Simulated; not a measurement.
**What do other settings change for twisted blue phosphorene bilayer, 13.17° (76 atoms)?**

The cell holds 76 atoms: 76 P. Its edges and angles: a = 14.297 Å, b = 14.297 Å, c = 17.960 Å, α = 90.0°, β = 90.0°, γ = 120.0°. It derives from P (blue phosphorene). Blue phosphorene (a = 3.28 Å) under blue phosphorene (a = 3.28 Å), bilayer, commensurate cell of 19 unit cells a layer, twist 13.17 deg; facing planes 3.48 Å apart; 12 Å of vacuum; layers as built, displaced by a Gaussian of 0.01 Å. Regions: layer 1, 38 atoms (38 P); layer 2, 38 atoms (38 P). Vacuum lies along c.

Geometry: as built.

Reference run: Kohn-Sham DFT, PBE+D3(BJ), PAW (set soft_2), plane waves, cutoff 420 eV, Γ point, fixed occupations.

```
r.m.s. force component                           : 0.1226 eV/Å
gap (highest filled to lowest empty level) : 1.405 eV
SCF cycles                                       : 10
time                                             : 3.7 min on 4 threads of Arm Neoverse V2, shared host
```

Q: Estimate how much each variant changes the results, and its time and memory.
- functional PBEsol+D3(BJ)
- charge -1 (smearing 0.025 eV, spin polarised)
- functional RPBE+D3(BJ)
- cutoff 250 eV
- k-mesh 2×2×1
- dispersion off
- isolated slab (cell lengthened by the program)

Differences are against the plane-wave reference (Kohn-Sham DFT, PBE+D3(BJ), PAW (set soft_2), plane waves), whose r.m.s. force component is 0.123 eV/Å. Energies are set beside the reference only for runs with its functional, potentials and electron count. Times are for 4 threads of Arm Neoverse V2, shared host. The reference's time includes Bader charges and grids, which some other runs skip.

```csv
run,"Δ force, r.m.s. (meV/Å)",share of r.m.s. force (%),Δ energy (meV/atom),Δ gap (eV),cycles,time,host memory (GiB)
reference,-,-,-,-,10,3.7 min,2.8
functional PBEsol+D3(BJ),42.0,34.2,-,-0.095,10,29 s,2.8
"charge -1 (smearing 0.025 eV, spin polarised)",24.0,19.6,-,-,13,46 s,4.4
functional RPBE+D3(BJ),138,113,-,0.0681,10,29 s,2.8
cutoff 250 eV,40.2,32.8,177,0.0169,9,14 s,1.5
k-mesh 2×2×1,7.78,6.34,3.13,-0.0211,10,2.7 min,6.3
dispersion off,38.1,31.1,-,0,10,28 s,2.8
isolated slab (cell lengthened by the program),0.202,0.165,0.959,0,10,65 s,5.1
```

Among the changes of functional, dispersion, potentials or spin set against this reference, functional RPBE+D3(BJ) moves the forces most, by 138 meV/Å r.m.s. (113 %). Among numerical settings the force difference runs from 7.8 meV/Å (k-mesh 2×2×1) to 40 meV/Å (cutoff 250 eV). The tighter setting k-mesh 2×2×1 moves forces by 6.3 %, so the reference isn't converged in that respect. 

[Logs are printed without paths, hosts, clocks, repeated set-up lines and the standing remarks that a program may print on its own settings, such as how far it seeks lower states.]

[Hosts, paths, dates, database ids (printed as entryN), source tags and the programs' standing remarks are cut or masked in the printed files.]
